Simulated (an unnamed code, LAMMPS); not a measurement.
# Liquid mixture of diglyme and H2O at 300 K (72 atoms): cheaper and dearer calculations compared, part 3 of 4

One fixed geometry of liquid mixture of diglyme and H2O at 300 K (72 atoms) is solved on a ladder of settings. A setting counts as converged where the r.m.s. difference of forces stays under 1 % of the r.m.s. force.

unnamed code; Kohn-Sham DFT, PBE+D3(BJ), PAW (set soft_2), plane waves.

The cell: 18 C, 10 O and 44 H. The network of contacts between molecules at the start is that of the classical potential that made the cell. The density was typed from a rule of thumb and may lie off the real one at this temperature. Only the Γ point is sampled in the main run, in a cell whose shortest periodic width is 9 Å.

So far. Step 7 (Charge -1 (smearing 0.025 eV, spin polarised)): Forces differ from the reference by 50 meV/Å r.m.s., 5.9 % of their size. It took 2.7 times the reference's time (shared host, so rough). The charged cell sits on a uniform background, and 2 levels, counted over both spins, are partly filled, with a moment of 0.87 μB; smearing, self-interaction or a start without moments can each leave the charge so.

## (9) Cutoff 600 eV

The basis is enlarged, to see how much basis error the reference still holds. It goes from 420 to 600 eV.

This step: Kohn-Sham DFT, PBE+D3(BJ), PAW (set soft_2), plane waves (unnamed code).

The input, input.yaml:

```yaml
crystal:
  lattice:
    - [9.05042, 0.0, 0.0]
    - [0.0, 9.05042, 0.0]
    - [0.0, 0.0, 9.05042]
  atoms:
    [... the 72 atom lines of step 3 ...]
kpoints:
  mp_grid: { grid: [1, 1, 1] }
hamiltonian:
  xc: pbe
  dispersion: d3bj
scf:
  occupations: { method: fermi_dirac, width: 0.05 }
output:
  forces: true
  stress: true
  populations: true
  dos:
    method: { smearing: { sigma: 0.08 } }
    de: 0.1
    projected: { site_lists: { C: [C], H: [H], O: [O] } }
  eigenvalues: true
basis:
  ecutwfc: "600 eV"
```

Run with:

```bash
$ dft run input.yaml --threads 4 --pin off --max-ram 8192MiB --backend cpu --events-out ev --progress --plain --runs-dir out
```

Numbers of over 12 decimals in the logs are rounded to 6 here.

The program printed:

```text
[...]
Crystal: 72 atoms, lattice volume = 741.321 Å³
Basis set: ecut = 600 eV, 24837 PW (Γ), exchange–correlation on 150×150×150 points (8 copies of the dense FFT grid, shifted against one another)
Bands: 160, of which v1, the nominal top of the filled ones, is band 88 counted from 1 (87 counted from 0)
Symmetry: 1 space group operations
[...]
k-points: 1
[...]
SCF iter   1: F=—  HF=-10889.294166 eV  |F-HF|=—  |Δ(HF+E_count)|=         —  Δρ=5.74e-3  dr2=2.47e-1  ethr=1.77e-3  ⟨swp⟩=6.0  Hψ=739  notcnv=0  defer=18
[...]
SCF iter   8: F=—  HF=-10889.267083 eV  |F-HF|=—  |Δ(HF+E_count)|=   1.93e-7  Δρ=6.80e-6  dr2=3.34e-7  ethr=1.74e-9  ⟨swp⟩=2.0  Hψ=176  notcnv=0  defer=67
SCF iter   9: F=-10889.267083 eV  HF=-10889.267083 eV  |F-HF|=3.62e-8  |Δ(HF+E_count)|=   1.25e-8  Δρ=3.47e-6  dr2=7.58e-8  ethr=5.68e-11  ⟨swp⟩=15.0  Hψ=1004  notcnv=0
SCF 1 converged in 9 iterations: F = -10889.267083 eV  dr2 = 7.58e-8
[...]
SCF converged after 9 iterations
Free energy (F): -10889.267083 eV
[...]
Internal energy: -10889.267083 eV  (E = F + TS)
E sigma→0 (E₀):  -10889.267083 eV
Fermi energy:    1.246639 eV
[...]
Σ components = -10889.267083   (vs F -10889.267083, Δ=0.00e0)
--- Forces (eV/Å), atoms counted from 1 ---
  atom   1  C      0.63381146     1.65749617     0.70090558
  atom   2  O     -0.17482661    -1.25239611    -0.12478065
  atom   3  C     -0.09746822    -0.63810776     0.65859526
  atom   4  C      1.01512764     1.59787970    -1.21636957
[...]
atom  72  H     -0.79581960     0.22146633    -1.03927442
  max |Σ_I F_I| component: 2.56e-4 eV/Å
--- Stress (GPa, compression-positive) ---
        0.447233       0.374118      -0.176257
        0.374118       1.398460       0.682185
       -0.176257       0.682185       0.605381
  P = ⅓ Tr σ = 0.8170 GPa (8.170 kbar)
--- Band table (eV) ---
[...]
--- Löwdin populations: 72 sites ---
  site symbol       q [e]
     0      C      4.2360
     1      O      6.3532
     2      C      4.0444
[...]
71      H      0.6176
  spilling = 0.013689 (of n_electrons = 176.000000)
```

Wall time 6.5 s (4 threads of Arm Neoverse V2, shared host); peak memory 0.99 GiB.

Forces differ from the reference by 5.8 meV/Å r.m.s., 0.68 % of their size, within a tolerance of 1 %; the energy by -3.4 meV/atom and the pressure by -0.029 GPa. It took 6.5 s and 9 cycles; the reference's time can't be set against it, since the two runs asked for unlike analyses.

## (10) Cutoff 350 eV

A lower cutoff means fewer plane waves; the question is what that does to the forces. It goes from 420 to 350 eV.

Edit input.yaml of step 9 so:

```diff
@@ -17,3 +17,3 @@
   stress: true
-  populations: true
+  populations: intrinsic
   dos:
@@ -24,2 +24,2 @@
 basis:
-  ecutwfc: "600 eV"
+  ecutwfc: "350 eV"
```

The program printed:

```text
Warning: basis.ecutwfc = 350 eV is below the records' recommended 420 eV, and the density's cutoff is lower with it unless basis.ecutrho_ratio is high enough to keep the records' density cutoff: compare with a run at a higher cutoff
[...]
Crystal: 72 atoms, lattice volume = 741.321 Å³
Basis set: ecut = 350 eV, 11067 PW (Γ), exchange–correlation on 120×120×120 points (8 copies of the dense FFT grid, shifted against one another)
Bands: 160, of which v1, the nominal top of the filled ones, is band 88 counted from 1 (87 counted from 0)
Symmetry: 1 space group operations
[...]
k-points: 1
[...]
SCF iter   1: F=—  HF=-10887.341127 eV  |F-HF|=—  |Δ(HF+E_count)|=         —  Δρ=6.15e-3  dr2=2.32e-1  ethr=1.77e-3  ⟨swp⟩=6.0  Hψ=738  notcnv=0  defer=17
[...]
SCF iter   8: F=—  HF=-10887.334004 eV  |F-HF|=—  |Δ(HF+E_count)|=   1.31e-6  Δρ=5.54e-6  dr2=2.64e-7  ethr=3.22e-9  ⟨swp⟩=2.0  Hψ=181  notcnv=0  defer=67
SCF iter   9: F=-10887.334004 eV  HF=-10887.334004 eV  |F-HF|=2.88e-8  |Δ(HF+E_count)|=   2.55e-8  Δρ=3.18e-6  dr2=6.83e-8  ethr=5.68e-11  ⟨swp⟩=14.0  Hψ=973  notcnv=0
SCF 1 converged in 9 iterations: F = -10887.334004 eV  dr2 = 6.83e-8
[...]
SCF converged after 9 iterations
Free energy (F): -10887.334004 eV
[...]
Internal energy: -10887.334004 eV  (E = F + TS)
E sigma→0 (E₀):  -10887.334004 eV
Fermi energy:    1.248324 eV
[...]
Σ components = -10887.334004   (vs F -10887.334004, Δ=0.00e0)
--- Forces (eV/Å), atoms counted from 1 ---
  atom   1  C      0.61303061     1.71849502     0.71894444
  atom   2  O     -0.17436153    -1.26857604    -0.12643674
  atom   3  C     -0.07639790    -0.68466214     0.71184920
  atom   4  C      1.04543700     1.61449828    -1.28662891
[...]
atom  72  H     -0.79042496     0.21026545    -1.00785619
  max |Σ_I F_I| component: 4.38e-4 eV/Å
--- Stress (GPa, compression-positive) ---
        0.640306       0.379838      -0.125284
        0.379838       1.581480       0.693946
       -0.125284       0.693945       0.729819
  P = ⅓ Tr σ = 0.9839 GPa (9.839 kbar)
--- Band table (eV) ---
[...]
--- intrinsic populations: 72 sites ---
  site symbol       q [e]
     0      C      4.3143
     1      O      6.3996
     2      C      4.1035
[...]
71      H      0.6250
  spilling = -0.000000 (of n_electrons = 176.000000)
```

Run time: 2.9 s. Hardware: 4 threads; peak memory 0.61 GiB.

The program notes that the cutoff lies under the one recommended for these potentials.

Forces differ from the reference by 24 meV/Å r.m.s., 2.8 % of their size, over a tolerance of 1 %; the energy by +23 meV/atom and the pressure by +0.14 GPa.

## (11) K-mesh 2×2×2

Large cells are often run on few k-points; this run checks whether the reference had enough.

input.yaml, the sections that differ from step 10:

```yaml
kpoints:
  mp_grid: { grid: [2, 2, 2] }
output:
  forces: true
  stress: true
  populations: true
  dos:
    method: { smearing: { sigma: 0.08 } }
    de: 0.1
    projected: { site_lists: { C: [C], H: [H], O: [O] } }
  eigenvalues: true
# crystal, hamiltonian, scf: as in step 10
# basis: removed
```

The program printed:

```text
[...]
Crystal: 72 atoms, lattice volume = 741.321 Å³
Basis set: ecut = 420 eV, 14411 PW (Γ), exchange–correlation on 128×128×128 points (8 copies of the dense FFT grid, shifted against one another)
Bands: 160, of which v1, the nominal top of the filled ones, is band 88 counted from 1 (87 counted from 0)
Symmetry: 1 space group operations
[...]
k-points: 8
[...]
SCF iter   1: F=—  HF=-10889.074415 eV  |F-HF|=—  |Δ(HF+E_count)|=         —  Δρ=5.64e-3  dr2=2.45e-1  ethr=1.77e-3  ⟨swp⟩=6.0  Hψ=5918  notcnv=0  defer=113
[...]
SCF iter   8: F=—  HF=-10889.048932 eV  |F-HF|=—  |Δ(HF+E_count)|=   4.62e-7  Δρ=6.81e-6  dr2=3.35e-7  ethr=1.73e-9  ⟨swp⟩=2.0  Hψ=1411  notcnv=0  defer=525
SCF iter   9: F=-10889.048932 eV  HF=-10889.048932 eV  |F-HF|=3.86e-8  |Δ(HF+E_count)|=   1.38e-8  Δρ=3.47e-6  dr2=7.56e-8  ethr=5.68e-11  ⟨swp⟩=15.2  Hψ=7985  notcnv=0
SCF 1 converged in 9 iterations: F = -10889.048932 eV  dr2 = 7.56e-8
[...]
SCF converged after 9 iterations
Free energy (F): -10889.048932 eV
[...]
Internal energy: -10889.048932 eV  (E = F + TS)
E sigma→0 (E₀):  -10889.048932 eV
Fermi energy:    1.290851 eV
[...]
Σ components = -10889.048932   (vs F -10889.048932, Δ=0.00e0)
--- Forces (eV/Å), atoms counted from 1 ---
  atom   1  C      0.63166612     1.66621536     0.69910716
  atom   2  O     -0.17667831    -1.25587430    -0.12802907
  atom   3  C     -0.09578270    -0.64721842     0.66295899
  atom   4  C      1.02286358     1.59699512    -1.23769169
[...]
atom  72  H     -0.79311049     0.21634493    -1.02295476
  max |Σ_I F_I| component: 2.66e-4 eV/Å
--- Stress (GPa, compression-positive) ---
        0.495224       0.378906      -0.160353
        0.378906       1.416061       0.684671
       -0.160353       0.684670       0.636076
  P = ⅓ Tr σ = 0.8491 GPa (8.491 kbar)
--- Band table (eV; the first three rows and the last of 8) ---
[...]
--- Löwdin populations: 72 sites ---
  site symbol       q [e]
     0      C      4.2361
     1      O      6.3537
     2      C      4.0442
[...]
71      H      0.6176
  spilling = 0.013669 (of n_electrons = 176.000000)
```

Wall time 27 s (4 threads); peak memory 2.7 GiB.

Forces differ from the reference by 12 meV/Å r.m.s., 1.4 % of their size, over a tolerance of 1 %; the energy by -0.41 meV/atom and the gap by -0.048 eV. It took 27 s and 9 cycles; the reference's time can't be set against it, since the two runs asked for unlike analyses. This is the tighter run, so the reference isn't converged in this setting (nor is this run shown to be).

## (12) Changed: total_charge = 1

Changed here: total_charge = 1.

input.yaml, the sections that differ from step 11:

```yaml
kpoints:
  mp_grid: { grid: [1, 1, 1] }
output:
  forces: true
  stress: true
  populations: true
  dos:
    method: { smearing: { sigma: 0.15 } }
    de: 0.1
    projected: { site_lists: { C: [C], H: [H], O: [O] } }
  eigenvalues: true
total_charge: 1
# crystal, hamiltonian, scf: as in step 11
```

The program printed:

```text
[...]
Crystal: 72 atoms, lattice volume = 741.321 Å³
Basis set: ecut = 420 eV, 14411 PW (Γ), exchange–correlation on 128×128×128 points (8 copies of the dense FFT grid, shifted against one another)
Bands: 160, of which v1, the nominal top of the filled ones, is band 88 counted from 1 (87 counted from 0)
Symmetry: 1 space group operations
[...]
k-points: 1
[...]
SCF iter   1: F=—  HF=-10888.170113 eV  |F-HF|=—  |Δ(HF+E_count)|=         —  Δρ=1.15e-2  dr2=1.54e0  ethr=1.77e-3  ⟨swp⟩=6.0  Hψ=739  notcnv=0  defer=18
[...]
SCF iter  13: F=—  HF=-10887.902345 eV  |F-HF|=—  |Δ(HF+E_count)|=   7.30e-8  Δρ=4.37e-6  dr2=1.38e-7  ethr=4.00e-10  ⟨swp⟩=2.0  Hψ=158  notcnv=0  defer=67
SCF iter  14: F=-10887.902345 eV  HF=-10887.902345 eV  |F-HF|=1.97e-8  |Δ(HF+E_count)|=   6.67e-9  Δρ=2.24e-6  dr2=3.73e-8  ethr=5.71e-11  ⟨swp⟩=14.0  Hψ=984  notcnv=0
SCF 1 converged in 14 iterations: F = -10887.902345 eV  dr2 = 3.73e-8
[...]
SCF converged after 14 iterations
Free energy (F): -10887.902345 eV
[...]
Internal energy: -10887.764264 eV  (E = F + TS)
E sigma→0 (E₀):  -10887.833304 eV
Entropy (-TS):   -0.138081 eV (-1.918 meV/atom)
Fermi energy:    -1.299027 eV
[...]
Σ components = -10887.902345   (vs F -10887.902345, Δ=0.00e0)
--- Forces (eV/Å), atoms counted from 1 ---
  atom   1  C      0.74436000     1.65171263     0.60839595
  atom   2  O     -0.38695430    -1.29364871    -0.06116568
  atom   3  C     -0.02920823    -0.50390765     0.33927870
  atom   4  C      1.16256716     1.38156790    -1.00148837
[...]
atom  72  H     -0.72153792     0.26161242    -0.97410684
  max |Σ_I F_I| component: 1.89e-4 eV/Å
--- Stress (GPa, compression-positive) ---
        0.686006       0.420122      -0.068496
        0.420122       1.677720       0.669879
       -0.068496       0.669879       0.816730
  P = ⅓ Tr σ = 1.0602 GPa (10.602 kbar)
--- Band table (eV) ---
[...]
--- Löwdin populations: 72 sites ---
  site symbol       q [e]
     0      C      4.2284
     1      O      6.3063
     2      C      4.0365
[...]
71      H      0.6106
  spilling = 0.013735 (of n_electrons = 175.000000)
```

It took 4.8 s on 4 threads; peak memory 0.71 GiB.

Forces differ from the reference by 69 meV/Å r.m.s., 8.1 % of their size.

## (13) The ladder side by side

Differences are against the plane-wave reference (Kohn-Sham DFT, PBE+D3(BJ), PAW (set soft_2), plane waves), whose r.m.s. force component is 0.855 eV/Å. Energies are set beside the reference only for runs with its functional, potentials and electron count. The program adds a Pulay correction for the finite basis to its stress, so pressure follows the cutoff otherwise than in a code without one. Times are for 4 threads of Arm Neoverse V2, shared host. The reference's time includes grids, which some other runs skip.

```csv
run,"Δ force, r.m.s. (meV/Å)",share of r.m.s. force (%),Δ energy (meV/atom),Δ pressure (GPa),Δ gap (eV),cycles,time,host memory (GiB)
reference,-,-,-,-,-,9,4.1 s,0.70
own harder PAW set (930 eV),9.59,1.12,-,0.0189,0.0037,12,14 s,2.0
functional LDA (no dispersion),288,33.7,-,-1.71,-0.264,10,3.7 s,0.63
support functions low,6.52,0.763,-4.24,-0.0367,0.0013,11,50 s,1.6
"charge -1 (smearing 0.025 eV, spin polarised)",50.1,5.86,-,-,-,16,11 s,1.0
dispersion off,4.49,0.526,-,0.655,0,9,3.9 s,0.7
cutoff 600 eV,5.78,0.676,-3.44,-0.0289,7.0e-4,9,6.5 s,0.99
cutoff 350 eV,24.1,2.82,23.4,0.138,-0.004,9,2.9 s,0.61
k-mesh 2×2×2,11.7,1.37,-0.407,0.0032,-0.0482,9,27 s,2.7
total_charge = 1,69.2,8.09,-,-,-,14,4.8 s,0.71
```

## (14) The reference in detail

With the settings judged, the reference run is read for its physics.

Length of the force by element:

```csv
element,coordination,atoms,mean length of the force (eV/Å),spread,least,most
C,all,18,2.08,0.671,0.932,3.59
H,all,44,0.977,0.573,0.136,2.92
O,all,10,1.15,0.399,0.418,1.68
```

Löwdin charges by element (they lack the spilled electrons, 0.033 e an atom on average):

```csv
element,coordination,atoms,mean charge (e),spread,least,most
C,all,18,-0.119,0.0815,-0.236,-0.0444
H,all,44,0.191,0.0461,0.140,0.388
O,all,10,-0.386,0.123,-0.753,-0.325
```

Density of states as counts of states in windows of 1 eV (from the Fermi level), total and the larger projections:

```csv
from (eV),to (eV),total,C p,H s,O p
-10,-9,11.9,6.2,2.2,3.1
-9,-8,20.6,10.1,3.8,6.0
-8,-7,18.3,8.8,4.1,4.7
-7,-6,15.4,8.6,4.5,1.9
-6,-5,14.5,7.3,4.3,2.5
-5,-4,17.0,4.4,3.2,8.1
-4,-3,5.1,0.7,0.7,3.4
-3,-2,17.2,1.5,2.6,12.8
-2,2,0.0,0.0,0.0,0.0
2,3,4.5,0.8,1.5,0.1
3,4,13.8,3.6,3.7,0.6
4,5,18.9,4.1,5.3,0.8
```

Between -24 and -10 eV lie 56 more states.

The levels nearest the highest filled one (over half full), pooled over k-points and spins:

```csv
level less the highest filled one (eV),occupation
-0.400,2
-0.307,2
-0.199,2
-0.130,2
-0.0638,2
0,2
4.59,0
5.09,0
5.37,0
5.46,0
5.67,0
5.91,0
```

Electrostatic potential energy in the ac plane at fractional y = 0.532, with atoms of C and O and H within 0.2 Å of it. With pseudopotentials it is smooth inside the atoms' cores, unlike the true potential.

Ten even steps from '_' (-47 eV) to '@' (5 eV), each cell a mean:
```
++##@@@@@@@@@@@@@@@@%%##%%@@@@@@@@@@@@@@%%--__..++
__::##@@@@@@@@@@@@@@**::**%%%%%%%%@@@@@@@@##****::
__..##@@@@@@@@@@@@@@%%++--::==++--##@@@@@@@@%%##..
::==%%@@@@@@@@@@@@@@@@**____..++++%%@@@@@@@@%%##==
**%%@@@@@@@@@@@@@@@@@@##..__::##%%@@@@@@@@%%**--::
--%%@@@@@@@@@@@@@@@@@@%%**++##%%@@@@@@@@@@%%==____
==****##++++@@@@@@@@@@@@%%%%@@@@@@@@@@@@@@%%++____
**::..==--==@@@@@@@@@@@@@@@@@@@@@@@@@@@@@@@@%%****
++____::##%%@@@@@@@@@@@@@@@@@@@@@@@@@@@@@@@@@@@@%%
##::::++%%@@@@@@@@@@@@@@@@@@@@@@@@@@@@@@@@@@@@@@@@
**--==%%@@@@@@@@@@@@@@@@@@@@@@@@##**%%@@@@@@@@@@@@
--__..##@@@@@@@@@@@@@@@@@@@@@@%%==::%%@@@@@@@@@@@@
--..--%%@@@@@@@@@@@@@@@@@@@@@@@@%%##@@@@@@@@@@@@@@
%%**##@@@@@@@@@@@@@@@@@@@@@@@@@@@@@@@@@@@@@@@@@@@@
@@@@@@@@@@@@%%##@@@@@@@@@@@@@@@@@@@@@@@@@@@@@@@@@@
@@@@@@@@@@@@++--##@@@@@@@@@@@@@@@@@@@@@@@@@@@@@@@@
@@@@@@@@@@@@##==**%%@@@@@@@@@@@@@@@@@@@@@@@@@@@@@@
@@@@@@@@@@@@##----##%%%%@@@@@@@@@@@@@@@@@@@@@@@@@@
@@@@@@@@@@@@##==++##%%%%@@@@@@@@@@@@@@@@@@@@@@@@@@
@@@@@@@@@@%%**##%%@@@@@@@@@@@@@@@@@@@@@@@@@@@@%%%%
@@@@@@@@@@%%++%%@@@@@@@@@@@@@@@@@@@@@@@@@@@@##--++
@@@@@@@@@@@@%%@@@@@@@@@@@@@@@@@@@@@@@@@@@@%%**::++
@@@@@@@@@@@@@@@@@@@@@@@@@@@@@@@@@@@@@@@@%%++..--##
%%@@@@@@@@@@@@@@@@@@@@@@@@@@@@@@@@@@@@@@##..____++
```
Columns run along a (9.1 Å; values clipped at the 3rd and 97th percentile), rows up along c (9.1 Å). Atoms in or near the plane, at fractional coordinates: C at (0.08, 0.64), C at (0.95, 0.75), O at (0.02, 0.90), C at (0.90, 0.00), H at (0.19, 0.69), H at (0.94, 0.12), C at (0.53, 0.83), H at (0.64, 0.87), H at (0.45, 0.92), H at (0.68, 0.52).

[end of part 3 of 4]

[Logs are printed without paths, hosts, clocks, repeated set-up lines and the standing remarks that a program may print on its own settings, such as how far it seeks lower states.]

[Hosts, paths, dates, database ids (printed as entryN), source tags and the programs' standing remarks are cut or masked in the printed files.]
